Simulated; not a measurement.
# NbInSe3 (model cell, started as cubic perovskite with Nb in the octahedra), mode at q = (0, -0.5, -0.5) of 61.8i cm⁻¹, pattern of space group no. 127: energy from the parent against largest atomic shift, fitted and tested on a withheld row

System: NbInSe3 (model cell, started as cubic perovskite with Nb in the octahedra), mode at q = (0, -0.5, -0.5) of 61.8i cm⁻¹, pattern of space group no. 127, 2 In, 2 Nb and 6 Se in the cell. Cell as run: a = 5.104, b = 7.217, c = 7.217 Å, angles 90.0, 90.0, 90.0°, 10 atoms. From the study “NbInSe3 (model cell, started as cubic perovskite with Nb in the octahedra): a soft mode frozen in”.

Method: DFT PBE, scalar-relativistic, plane waves, PAW; PAW set soft_1. Settings shared by all rows: cutoff 420 eV, Methfessel-Paxton occupations, smearing width 0.2 eV. Each path keeps the symmetry of its pattern, so a lower phase may lie along a pattern not tried. The starting cell was built on a prototype and not taken from a measurement, so the phase need not exist.

Results; the value marked ? is withheld:

```
largest atomic shift (Å)  energy from the parent (meV/atom)
                       0                               0.00
                    0.04                              -0.32
                    0.08                              -1.29
                    0.14                              -4.01
                    0.22                             -10.04
                    0.32                             -20.40
                    0.45                                  ?
                     0.6                             -47.73
```

What energy from the parent should the row at largest atomic shift = 0.45 Å hold? Fit a suitable law to the other rows.

**Law.** Measured from the parent, where it is zero, the energy is expanded in even powers of the amplitude, as for a mode whose two signs are alike. In symbols, E = c2 u² + c4 u⁴ + c6 u⁶, with energy from the parent in meV/atom.

**Fit.** Least squares on 6 rows gives c2 = -209.88, c4 = 58.2554 and c6 = 434.608.

```
largest atomic shift (Å)  computed      fit  computed − fit
                    0.04     -0.32   -0.336           0.016
                    0.08     -1.29   -1.341           0.051
                    0.14     -4.01   -4.088           0.078
                    0.22    -10.04   -9.972          -0.068
                    0.32    -20.40  -20.414           0.014
                     0.6    -47.73  -47.730           0.000
```

The quadratic term is negative, so the parent is unstable along this mode; the fit's minimum lies at u = 0.599 Å, 47.7 meV/atom down.

**Prediction.** At largest atomic shift = 0.45 Å the law predicts -36.503 meV/atom. The computed value is -34.92 meV/atom, 1.583 above the prediction (4.3 % of it). The row lies between fitted rows, so this is an interpolation. The miss is 33 times the rms residual of the fit, 0.048.

So the prediction fails: the law follows the fitted rows but not this one.

Wall times in the study that this comes from, which may hold more runs than are used here (PBE, NbInSe3, cutoff 420 eV), all on 4 threads of Arm Neoverse V2, shared host:

| run | atoms | k-mesh | q-mesh | runs | wall time |
| --- | --- | --- | --- | --- | --- |
| SCF | 5 | 4×4×4 | – | 1 | 4 s |
| cell relaxation | 5 | 8×8×8 | – | 2 | 10 to 13 s each |
| DFPT phonons | 5 | 8×8×8 | – | 1 | 89 s |
| DFPT phonons | 5 | 8×8×8 | 2×2×2 | 1 | 7.2 min |
| SCF | 10 | 8×8×8 | – | 12 | 9.5 to 42 s each |
| cell relaxation | 10 | 8×8×8 | – | 4 | 82 s to 5.1 min each |
| cell relaxation | 10 | 6×6×6 | – | 2 | 26 to 35 s each |
| DFPT phonons | 10 | 6×6×6 | – | 2 | 15 to 16 min each |
| SCF | 10 | 8×6×6 | – | 9 | 15 to 21 s each |

[Logs are printed without paths, hosts, clocks, repeated set-up lines and the standing remarks that a program may print on its own settings, such as how far it seeks lower states.]

[Hosts, paths, dates, database ids (printed as entryN), source tags and the programs' standing remarks are cut or masked in the printed files.]
